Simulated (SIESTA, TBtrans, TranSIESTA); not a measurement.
# Green-function transport: CO in line between two Pb chains (relaxed at zero bias, lead layers held), part 4 of 5

Aim: the current through CO in line between two Pb chains (relaxed at zero bias, lead layers held) as the bias grows, with the potential solved under bias. The current runs along the third cell vector; the first and last atoms are layers of the leads.

SIESTA 5.4.2, TranSIESTA 5.4.2 and TBtrans 5.4.2; PBE, numerical atomic orbitals (DZP), PseudoDojo norm-conserving files converted to PSML; Green functions with half-infinite leads (the session's first sound run).

So far, transmission at the Fermi level: step 5 (T(E) at 0 V, case first run) 1.12. Also open channels of the lead: step 5 3.00.

**7. Transmission and current under bias, bias 0.25 V**

This step: PBE, numerical atomic orbitals (DZP), PseudoDojo norm-conserving files converted to PSML; open system by non-equilibrium Green functions (TBtrans 5.4.2).

The transmission is formed anew from the Hamiltonian under bias, and the current is its integral weighted by the difference of the leads' Fermi functions.

TBT.fdf

```
TS.Voltage 0.25 eV
%block TBT.k
  1 0 0 0.0
  0 1 0 0.0
  0 0 1 0.0
%endblock TBT.k
%block TBT.Contour.line
  from -2.0125 eV to 2.0125 eV
  delta 0.025 eV
  method mid-rule
%endblock TBT.Contour.line
TBT.T.Bulk true
TBT.DOS.Gf true
TBT.T.Eig 3
TBT.Elecs.Eta 0.0001 eV
TBT.DOS.A true
TBT.Current.Orb true
%include DEV.fdf
```

Launch:

```
> OMP_NUM_THREADS=1 mpirun -n 4 tbtrans TBT.fdf > main.tbt0.25.out
```

What it wrote:

```text
[set-up: chosen lines alone; mixer, timer, moment and ruler lines and repeats of a warning are left out throughout]
                           *  WELCOME TO TBtrans  *
reinit: Reading from file TBT.fdf
reinit: System Label: DEV
tbt: Number of transport k-points = 1
tbt: Electronic temperature (reference)             =  300.0000 K
tbt: Voltage                                        =    0.2500 Volts
tbt:           >> Electrodes <<
tbt: >> Left
tbt:   Chemical shift                               =    0.125000 eV
tbt:   Electronic temperature                       =  300.000000 K
tbt:   Electrode self-energy imaginary Eta          =  0.1000E-03 eV
tbt: >> Right
tbt:   Chemical shift                               =   -0.125000 eV
tbt:   Electronic temperature                       =  300.000000 K
tbt:   Electrode self-energy imaginary Eta          =  0.1000E-03 eV
ts:              >> TBtrans contour <<
 Left principal cell is perfect!
 Right principal cell is perfect!
Region (6): [A]-device
  [ 4 -- 9 ]
  [ 1 -- 3 ]
  [ 4 -- 5 ]
  [ 10 -- 12 ]
  [ 8 -- 9 ]
Region (3): [TRI] device region
tbt: [memory] sum of electrode and sparse: 877.047 kB
tbt: Estimated file size of DEV.TBT.nc: 4.676 MB
[...]
Currents (ensure entire Fermi function window):
Left -> Right, V [V] / I [A]: 0.250000     V / 0.105463E-04 A
Left -> Right, V [V] / P [W]: 0.250000     V / -.127914E-05 W
```

Run time: 1.4 s. Hardware: 4 MPI ranks of Arm Neoverse V2, shared host; peak memory 0.19 GiB.

This step gave:

```yaml
transmission_at_the_fermi_level: 1.097
current: 2.11e-5 A, both spins
```

One spin; bias 0.25 V. Table of transmission by energy, zero at the mean Fermi level:

```tsv
energy (eV)	transmission
-2.000	0.0194
-1.800	0.0281
-1.600	0.0366
-1.400	0.0446
-1.200	0.0518
-1.000	0.0578
-0.800	0.0624
-0.600	0.0804
-0.400	0.849
-0.200	0.956
0.000	1.10
0.200	1.16
0.400	1.10
0.600	0.963
0.800	0.819
1.000	0.702
1.200	0.620
1.400	0.572
1.600	0.549
1.800	0.547
2.000	0.560
```

The current is 21.1 μA for both spins, so I/V is 1.09 G0. TBtrans prints one spin, half of that. By hand: Landauer's sum over the window from -0.125 to 0.125 eV: T at five even points is 1.01, 1.06, 1.10, 1.13, 1.15, Simpson's rule gives a mean of 1.09, and I ≈ 77.48 µS × 1.09 × 0.25 V = 21.1 μA, with sharp Fermi edges.

**8. The open system under bias, bias 0.5 V**

This step: PBE, numerical atomic orbitals (DZP), PseudoDojo norm-conserving files converted to PSML; open system by non-equilibrium Green functions (TranSIESTA 5.4.2).

The bias moves on to 0.5 V from the last converged density.

DEV.fdf

```
SystemLabel DEV
NumberOfAtoms 12
NumberOfSpecies 3
%block ChemicalSpeciesLabel
  1 82 Pb
  2 6 C
  3 8 O
%endblock ChemicalSpeciesLabel
LatticeConstant 1.0 Ang
%block LatticeVectors
  9.000000 0.000000 0.000000
  0.000000 9.000000 0.000000
  0.000000 0.000000 31.290300
%endblock LatticeVectors
AtomicCoordinatesFormat Ang
%block AtomicCoordinatesAndAtomicSpecies
  4.500000 4.500000 1.450000 1
  4.500000 4.500000 4.350000 1
  4.500000 4.500000 7.250000 1
  4.500000 4.500000 10.042109 1
  4.500000 4.500000 12.820697 1
  4.500000 4.500000 14.978481 2
  4.500000 4.500000 16.174334 3
  4.500000 4.500000 18.578396 1
  4.500000 4.500000 21.320671 1
  4.500000 4.500000 24.040300 1
  4.500000 4.500000 26.940300 1
  4.500000 4.500000 29.840300 1
%endblock AtomicCoordinatesAndAtomicSpecies
XC.Functional GGA
XC.Authors PBE
PAO.BasisSize DZP
PAO.EnergyShift 0.01 Ry
PAO.SplitNorm 0.15
Mesh.Cutoff 300 Ry
ElectronicTemperature 300 K
Spin non-polarized
MaxSCFIterations 120
SCF.MustConverge true
SCF.DM.Tolerance 0.002
SCF.H.Tolerance 0.03 eV
TS.SCF.DM.Tolerance 0.0001
TS.SCF.H.Tolerance 3.675e-04 Ry
SCF.Mixer.Method Pulay
SCF.Mixer.Weight 0.1
SCF.Mixer.History 4
WriteMullikenPop 1
%block kgrid.MonkhorstPack
  1 0 0 0.0
  0 1 0 0.0
  0 0 5 0.0
%endblock kgrid.MonkhorstPack
%block TS.Elecs
  Left
  Right
%endblock TS.Elecs
%block TS.Elec.Left
  HS ELEC.TSHS
  DM-init bulk
  chemical-potential Left
  semi-inf-direction -A3
  electrode-position 1
  bulk true
  Eta 0.0001 eV
  Out-of-core true
  tbt.Out-of-core false
%endblock TS.Elec.Left
%block TS.Elec.Right
  HS ELEC.TSHS
  DM-init bulk
  chemical-potential Right
  semi-inf-direction +A3
  electrode-position end -1
  bulk true
  Eta 0.0001 eV
  Out-of-core true
  tbt.Out-of-core false
%endblock TS.Elec.Right
%block TS.ChemPots
  Left
  Right
%endblock TS.ChemPots
%block TS.ChemPot.Left
  mu V/2
  contour.eq
    begin
      C-Left
      T-Left
    end
%endblock TS.ChemPot.Left
%block TS.Contour.C-Left
  part circle
  from -40.0 eV + V/2 to -10 kT + V/2
  points 25
  method g-legendre
%endblock TS.Contour.C-Left
%block TS.Contour.T-Left
  part tail
  from prev to inf
  points 10
  method g-fermi
%endblock TS.Contour.T-Left
%block TS.ChemPot.Right
  mu -V/2
  contour.eq
    begin
      C-Right
      T-Right
    end
%endblock TS.ChemPot.Right
%block TS.Contour.C-Right
  part circle
  from -40.0 eV - V/2 to -10 kT - V/2
  points 25
  method g-legendre
%endblock TS.Contour.C-Right
%block TS.Contour.T-Right
  part tail
  from prev to inf
  points 10
  method g-fermi
%endblock TS.Contour.T-Right
TS.Elecs.Neglect.Principal true
TS.Contours.Eq.Pole 2.5 eV
%block TS.Contours.nEq
  neq
%endblock TS.Contours.nEq
%block TS.Contour.nEq.neq
  part line
  from -|V|/2 - 5 kT to |V|/2 + 5 kT
  delta 0.02 eV
  method mid-rule
%endblock TS.Contour.nEq.neq
SaveElectrostaticPotential true
DM.UseSaveDM true
SolutionMethod transiesta
TS.Voltage 0.5 eV
TS.SCF.dQ.Converge false
TS.Contours.nEq.Eta 0.005 eV
```

Launch:

```
> OMP_NUM_THREADS=1 mpirun -n 4 siesta DEV.fdf > main.scf0.5.out
```

What it wrote:

```text
[...]
initatomlists: Number of atoms, orbitals, and projectors:     12   206   201
siesta: k-grid: Number of k-points = 3
ts: Voltage                                         =    0.5000 Volts
Attempting to read DM, EDM from TSDE file... Succeeded...
InitMesh: MESH = 96 x 96 x 360 = 3317760
[...]
iscf     Eharris(eV)        E_KS(eV)     FreeEng(eV)     dDmax    Ef(eV) dHmax(eV)
[...]
ts-scf:    7   -23023.257725   -23023.252952   -23023.252952  0.001423 -3.815646  0.023574
ts-q:    65.099    41.093     0.900    41.093     0.965  0.565E-01
[...]
ts-q:    65.099    41.093     0.900    41.093     0.966  0.564E-01
ts-scf:   10   -23023.252067   -23023.252300   -23023.252300  0.000082 -3.815646  0.004825
[...]
SCF Convergence by DM+H criterion
max |DM_out - DM_in|         :     0.0000819871
max |H_out - H_in|      (eV) :     0.0048250729
     Q(TS) - Q(dev)          :     0.0563934479
SCF cycle converged after 10 iterations
Total charge                  [Q]  :    150.05639
Excess charge                [dQ]  :  5.63934E-02
siesta:         Total =  -19738.495615
siesta:         Fermi =      -3.815646
dhscf: Vacuum level (max, mean) =    0.251992    0.016761 eV
Job completed
```

The job ended after 13 s (4 MPI ranks; peak memory 1.2 GiB).

Electrostatic, mean over the points within 1.5 Å of the atoms' projections. Table of potential energy less that at 0 V, bias 0.5 V by z:

```tsv
z (Å)	potential energy less that at 0 V, bias 0.5 V (eV)
0	0.250
2	0.234
4	0.219
6	0.216
8	0.255
10	0.0661
12	0.142
14	0.173
16	0.0644
18	-0.225
20	-0.211
22	-0.182
24	-0.243
26	-0.220
28	-0.228
30	-0.241
```

The open region is not held to a fixed charge; it ends 0.056 electron over neutrality, which can shift levels. Over a third of the bias falls in the electrode layers or within 2 Å of them; a longer scattering region was not tried.

**9. Transmission and current under bias, bias 0.5 V**

This step: PBE, numerical atomic orbitals (DZP), PseudoDojo norm-conserving files converted to PSML; open system by non-equilibrium Green functions (TBtrans 5.4.2).

Edit TBT.fdf of step 7 so:

```diff
@@ -1,2 +1,2 @@
-TS.Voltage 0.25 eV
+TS.Voltage 0.5 eV
 %block TBT.k
```

Launch:

```
> OMP_NUM_THREADS=1 mpirun -n 4 tbtrans TBT.fdf > main.tbt0.5.out
```

What it wrote:

```text
[set-up: chosen lines alone; mixer, timer, moment and ruler lines and repeats of a warning are left out throughout]
                           *  WELCOME TO TBtrans  *
reinit: Reading from file TBT.fdf
reinit: System Label: DEV
tbt: Number of transport k-points = 1
tbt: Electronic temperature (reference)             =  300.0000 K
tbt: Voltage                                        =    0.5000 Volts
tbt:           >> Electrodes <<
tbt: >> Left
tbt:   Chemical shift                               =    0.250000 eV
tbt:   Electronic temperature                       =  300.000000 K
[...]
tbt:   Chemical shift                               =   -0.250000 eV
tbt:   Electronic temperature                       =  300.000000 K
tbt:   Electrode self-energy imaginary Eta          =  0.1000E-03 eV
ts:              >> TBtrans contour <<
 Left principal cell is perfect!
 Right principal cell is perfect!
Region (6): [A]-device
  [ 4 -- 9 ]
  [ 1 -- 3 ]
  [ 4 -- 5 ]
  [ 10 -- 12 ]
  [ 8 -- 9 ]
Region (3): [TRI] device region
tbt: [memory] sum of electrode and sparse: 877.047 kB
tbt: Estimated file size of DEV.TBT.nc: 4.676 MB
[...]
Currents (ensure entire Fermi function window):
Left -> Right, V [V] / I [A]: 0.500000     V / 0.194409E-04 A
Left -> Right, V [V] / P [W]: 0.500000     V / -.454658E-05 W
```

It took 1.4 s on 4 MPI ranks; peak memory 0.19 GiB.

One spin; bias 0.5 V. The transmission by energy, zero at the mean Fermi level:

```tsv
energy (eV)	transmission
-2.000	0.0178
-1.800	0.0273
-1.600	0.0361
-1.400	0.0441
-1.200	0.0512
-1.000	0.0570
-0.800	0.0616
-0.600	0.0650
-0.400	0.706
-0.200	0.852
0.000	1.02
0.200	1.14
0.275	1.15
0.400	1.13
0.600	0.995
0.800	0.827
1.000	0.688
1.200	0.594
1.400	0.539
1.600	0.516
1.800	0.519
2.000	0.546
```

The current is 38.9 μA for both spins, so I/V is 1.00 G0. TBtrans prints one spin, half of that. By hand: Landauer's sum over the window from -0.25 to 0.25 eV: T at five even points is 0.817, 0.911, 1.02, 1.10, 1.15, Simpson's rule gives a mean of 1.00, and I ≈ 77.48 µS × 1.00 × 0.5 V = 38.9 μA, with sharp Fermi edges.

**10. The open system under bias, bias 0.75 V**

This step: PBE, numerical atomic orbitals (DZP), PseudoDojo norm-conserving files converted to PSML; open system by non-equilibrium Green functions (TranSIESTA 5.4.2).

The bias moves on to 0.75 V from the last converged density.

Edit DEV.fdf of step 8 so:

```diff
@@ -136,3 +136,3 @@
 SolutionMethod transiesta
-TS.Voltage 0.5 eV
+TS.Voltage 0.75 eV
 TS.SCF.dQ.Converge false
```

Launch:

```
> OMP_NUM_THREADS=1 mpirun -n 4 siesta DEV.fdf > main.scf0.75.out
```

What it wrote:

```text
[...]
initatomlists: Number of atoms, orbitals, and projectors:     12   206   201
siesta: k-grid: Number of k-points = 3
ts: Voltage                                         =    0.7500 Volts
Attempting to read DM, EDM from TSDE file... Succeeded...
InitMesh: MESH = 96 x 96 x 360 = 3317760
[...]
iscf     Eharris(eV)        E_KS(eV)     FreeEng(eV)     dDmax    Ef(eV) dHmax(eV)
[...]
ts-scf:   13   -23023.008456   -23023.011349   -23023.011349  0.000253 -3.815646  0.008271
ts-q:    65.108    41.093     0.880    41.093     0.963  0.433E-01
[...]
ts-q:    65.107    41.093     0.880    41.093     0.963  0.429E-01
ts-scf:   16   -23023.010229   -23023.010036   -23023.010036  0.000093 -3.815646  0.001007
[...]
SCF Convergence by DM+H criterion
max |DM_out - DM_in|         :     0.0000925013
max |H_out - H_in|      (eV) :     0.0010072390
     Q(TS) - Q(dev)          :     0.0429432553
SCF cycle converged after 16 iterations
Total charge                  [Q]  :    150.04294
Excess charge                [dQ]  :  4.29433E-02
siesta:         Total =  -19738.253351
siesta:         Fermi =      -3.815646
dhscf: Vacuum level (max, mean) =    0.376987   -0.008223 eV
Job completed
```

Elapsed: 18 s, on 4 MPI ranks; peak memory 1.2 GiB.

Electrostatic, mean over the points within 1.5 Å of the atoms' projections. Table of potential energy less that at 0 V, bias 0.75 V by z:

```tsv
z (Å)	potential energy less that at 0 V, bias 0.75 V (eV)
0	0.375
1	0.362
2	0.347
3	0.333
4	0.319
5	0.309
6	0.311
7	0.349
8	0.377
9	0.183
10	-0.0156
11	0.0856
12	0.150
13	0.232
14	0.247
15	0.165
16	0.0888
17	-0.132
18	-0.361
19	-0.359
20	-0.349
21	-0.270
22	-0.305
23	-0.361
24	-0.369
25	-0.345
26	-0.335
27	-0.336
28	-0.342
29	-0.351
30	-0.361
31	-0.373
```

The open region is not held to a fixed charge; it ends 0.043 electron over neutrality, which can shift levels. Over a third of the bias falls in the electrode layers or within 2 Å of them; a longer scattering region was not tried.

**11. Transmission and current under bias, bias 0.75 V**

This step: PBE, numerical atomic orbitals (DZP), PseudoDojo norm-conserving files converted to PSML; open system by non-equilibrium Green functions (TBtrans 5.4.2).

Edit TBT.fdf of step 9 so:

```diff
@@ -1,2 +1,2 @@
-TS.Voltage 0.5 eV
+TS.Voltage 0.75 eV
 %block TBT.k
```

Launch:

```
> OMP_NUM_THREADS=1 mpirun -n 4 tbtrans TBT.fdf > main.tbt0.75.out
```

What it wrote:

```text
[set-up: chosen lines alone; mixer, timer, moment and ruler lines and repeats of a warning are left out throughout]
                           *  WELCOME TO TBtrans  *
reinit: Reading from file TBT.fdf
reinit: System Label: DEV
tbt: Number of transport k-points = 1
tbt: Electronic temperature (reference)             =  300.0000 K
tbt: Voltage                                        =    0.7500 Volts
tbt:           >> Electrodes <<
tbt: >> Left
tbt:   Chemical shift                               =    0.375000 eV
tbt:   Electronic temperature                       =  300.000000 K
[...]
tbt:   Chemical shift                               =   -0.375000 eV
tbt:   Electronic temperature                       =  300.000000 K
tbt:   Electrode self-energy imaginary Eta          =  0.1000E-03 eV
ts:              >> TBtrans contour <<
 Left principal cell is perfect!
 Right principal cell is perfect!
Region (6): [A]-device
  [ 4 -- 9 ]
  [ 1 -- 3 ]
  [ 4 -- 5 ]
  [ 10 -- 12 ]
  [ 8 -- 9 ]
Region (3): [TRI] device region
tbt: [memory] sum of electrode and sparse: 877.047 kB
tbt: Estimated file size of DEV.TBT.nc: 4.676 MB
[...]
Currents (ensure entire Fermi function window):
Left -> Right, V [V] / I [A]: 0.750000     V / 0.226228E-04 A
Left -> Right, V [V] / P [W]: 0.750000     V / -.659065E-05 W
```

Elapsed: 1.4 s, on 4 MPI ranks; peak memory 0.2 GiB.

One spin; bias 0.75 V. Table of transmission by energy, zero at the mean Fermi level:

```tsv
energy (eV)	transmission
-2.000	0.0141
-1.900	0.0205
-1.800	0.0260
-1.700	0.0311
-1.600	0.0358
-1.500	0.0402
-1.400	0.0443
-1.300	0.0482
-1.200	0.0516
-1.100	0.0548
-1.000	0.0576
-0.900	0.0600
-0.800	0.0621
-0.700	0.0639
-0.600	0.0654
-0.500	0.0673
-0.400	0.0698
-0.300	0.349
-0.200	0.592
-0.100	0.712
0.000	0.828
0.100	0.946
0.200	1.05
0.300	1.13
0.400	1.15
0.500	1.12
0.600	1.04
0.700	0.946
0.800	0.845
0.900	0.752
1.000	0.675
1.100	0.612
1.200	0.564
1.300	0.528
1.400	0.502
1.500	0.486
1.600	0.479
1.700	0.480
1.800	0.489
1.900	0.506
2.000	0.532
```

The current is 45.2 μA for both spins, so I/V is 0.779 G0. TBtrans prints one spin, half of that.

**12. Transmission and current under bias, bias 1 V**

The self-consistent run for this step, of the same form as before, is left out; it ended after 18 cycles with 0.022 electron out of balance.

Edit TBT.fdf of step 11 so:

```diff
@@ -1,2 +1,2 @@
-TS.Voltage 0.75 eV
+TS.Voltage 1.0 eV
 %block TBT.k
```

Launch:

```
> OMP_NUM_THREADS=1 mpirun -n 4 tbtrans TBT.fdf > main.tbt1.out
```

What it wrote:

```text
[set-up: chosen lines alone; mixer, timer, moment and ruler lines and repeats of a warning are left out throughout]
                           *  WELCOME TO TBtrans  *
reinit: Reading from file TBT.fdf
reinit: System Label: DEV
tbt: Number of transport k-points = 1
tbt: Electronic temperature (reference)             =  300.0000 K
tbt: Voltage                                        =    1.0000 Volts
tbt:           >> Electrodes <<
tbt: >> Left
tbt:   Chemical shift                               =    0.500000 eV
tbt:   Electronic temperature                       =  300.000000 K
[...]
tbt:   Chemical shift                               =   -0.500000 eV
tbt:   Electronic temperature                       =  300.000000 K
tbt:   Electrode self-energy imaginary Eta          =  0.1000E-03 eV
ts:              >> TBtrans contour <<
 Left principal cell is perfect!
 Right principal cell is perfect!
Region (6): [A]-device
  [ 4 -- 9 ]
  [ 1 -- 3 ]
  [ 4 -- 5 ]
  [ 10 -- 12 ]
  [ 8 -- 9 ]
Region (3): [TRI] device region
tbt: [memory] sum of electrode and sparse: 877.047 kB
tbt: Estimated file size of DEV.TBT.nc: 4.676 MB
[...]
Currents (ensure entire Fermi function window):
Left -> Right, V [V] / I [A]:  1.00000     V / 0.234761E-04 A
Left -> Right, V [V] / P [W]:  1.00000     V / -.686068E-05 W
```

Wall time 1.4 s (4 MPI ranks); peak memory 0.2 GiB.

One spin; bias 1 V; set to 0 where a lead has no channel. Table of transmission by energy, zero at the mean Fermi level:

```tsv
energy (eV)	transmission
-2.000	0
-1.800	0.0235
-1.600	0.0359
-1.400	0.0460
-1.200	0.0542
-1.000	0.0607
-0.800	0.0656
-0.600	0.0693
-0.400	0.0712
-0.200	0.0724
0.000	0.613
0.200	0.986
0.400	1.21
0.425	1.21
0.600	1.06
0.800	0.796
1.000	0.605
1.200	0.497
1.400	0.445
1.600	0.434
1.800	0.461
2.000	0.538
```

The current is 47.0 μA for both spins, so I/V is 0.606 G0. TBtrans prints one spin, half of that. By hand: Landauer's sum over the window from -0.5 to 0.5 eV: T at five even points is 0.0720, 0.0719, 0.613, 1.07, 1.17, Simpson's rule gives a mean of 0.586, and I ≈ 77.48 µS × 0.586 × 1 V = 45.4 μA, with sharp Fermi edges.

**13. Transmission and current under bias, bias 1.25 V**

The self-consistent run for this step, of the same form as before, is left out; it ended after 23 cycles with 0.0077 electron out of balance. Its potential overshoots the leads' levels.

Edit TBT.fdf of step 12 so:

```diff
@@ -1,2 +1,2 @@
-TS.Voltage 1.0 eV
+TS.Voltage 1.25 eV
 %block TBT.k
```

Launch:

```
> OMP_NUM_THREADS=1 mpirun -n 4 tbtrans TBT.fdf > main.tbt1.25.out
```

What it wrote:

```text
[set-up: chosen lines alone; mixer, timer, moment and ruler lines and repeats of a warning are left out throughout]
                           *  WELCOME TO TBtrans  *
reinit: Reading from file TBT.fdf
reinit: System Label: DEV
tbt: Number of transport k-points = 1
tbt: Electronic temperature (reference)             =  300.0000 K
tbt: Voltage                                        =    1.2500 Volts
tbt:           >> Electrodes <<
tbt: >> Left
tbt:   Chemical shift                               =    0.625000 eV
tbt:   Electronic temperature                       =  300.000000 K
[...]
tbt:   Chemical shift                               =   -0.625000 eV
tbt:   Electronic temperature                       =  300.000000 K
tbt:   Electrode self-energy imaginary Eta          =  0.1000E-03 eV
ts:              >> TBtrans contour <<
 Left principal cell is perfect!
 Right principal cell is perfect!
Region (6): [A]-device
  [ 4 -- 9 ]
  [ 1 -- 3 ]
  [ 4 -- 5 ]
  [ 10 -- 12 ]
  [ 8 -- 9 ]
Region (3): [TRI] device region
tbt: [memory] sum of electrode and sparse: 877.047 kB
tbt: Estimated file size of DEV.TBT.nc: 4.676 MB
[...]
Currents (ensure entire Fermi function window):
Left -> Right, V [V] / I [A]:  1.25000     V / 0.260006E-04 A
Left -> Right, V [V] / P [W]:  1.25000     V / -.872856E-05 W
```

Run time: 1.4 s. Hardware: 4 MPI ranks; peak memory 0.2 GiB.

One spin; bias 1.25 V; set to 0 where a lead has no channel. Transmission against energy, zero at the mean Fermi level:

```tsv
energy (eV)	transmission
-2.000	0
-1.900	0
-1.800	0.0155
-1.700	0.0258
-1.600	0.0336
-1.500	0.0402
-1.400	0.0459
-1.300	0.0510
-1.200	0.0555
-1.100	0.0594
-1.000	0.0629
-0.900	0.0658
-0.800	0.0683
-0.700	0.0705
-0.600	0.0731
-0.500	0.0733
-0.400	0.0740
-0.300	0.0745
-0.200	0.0747
-0.100	0.0748
0.000	0.423
0.100	0.699
0.200	0.960
0.300	1.16
0.375	1.21
0.400	1.21
0.500	1.12
0.600	0.967
0.700	0.812
0.800	0.685
0.900	0.589
1.000	0.519
1.100	0.469
1.200	0.434
1.300	0.413
1.400	0.402
1.500	0.400
1.600	0.408
1.700	0.427
1.800	0.460
1.900	0.511
2.000	0.591
```

The current is 52.0 μA for both spins, so I/V is 0.537 G0. TBtrans prints one spin, half of that. It rests on the potential of the step before, which overshoots the leads' levels, so it shares that doubt.

[end of part 4 of 5]

[Logs are printed without paths, hosts, clocks, repeated set-up lines and the standing remarks that a program may print on its own settings, such as how far it seeks lower states.]

[Hosts, paths, dates, database ids (printed as entryN), source tags and the programs' standing remarks are cut or masked in the printed files.]

[The hand estimate by Mott's formula is printed only where it lies within 25 % of the full integral.]
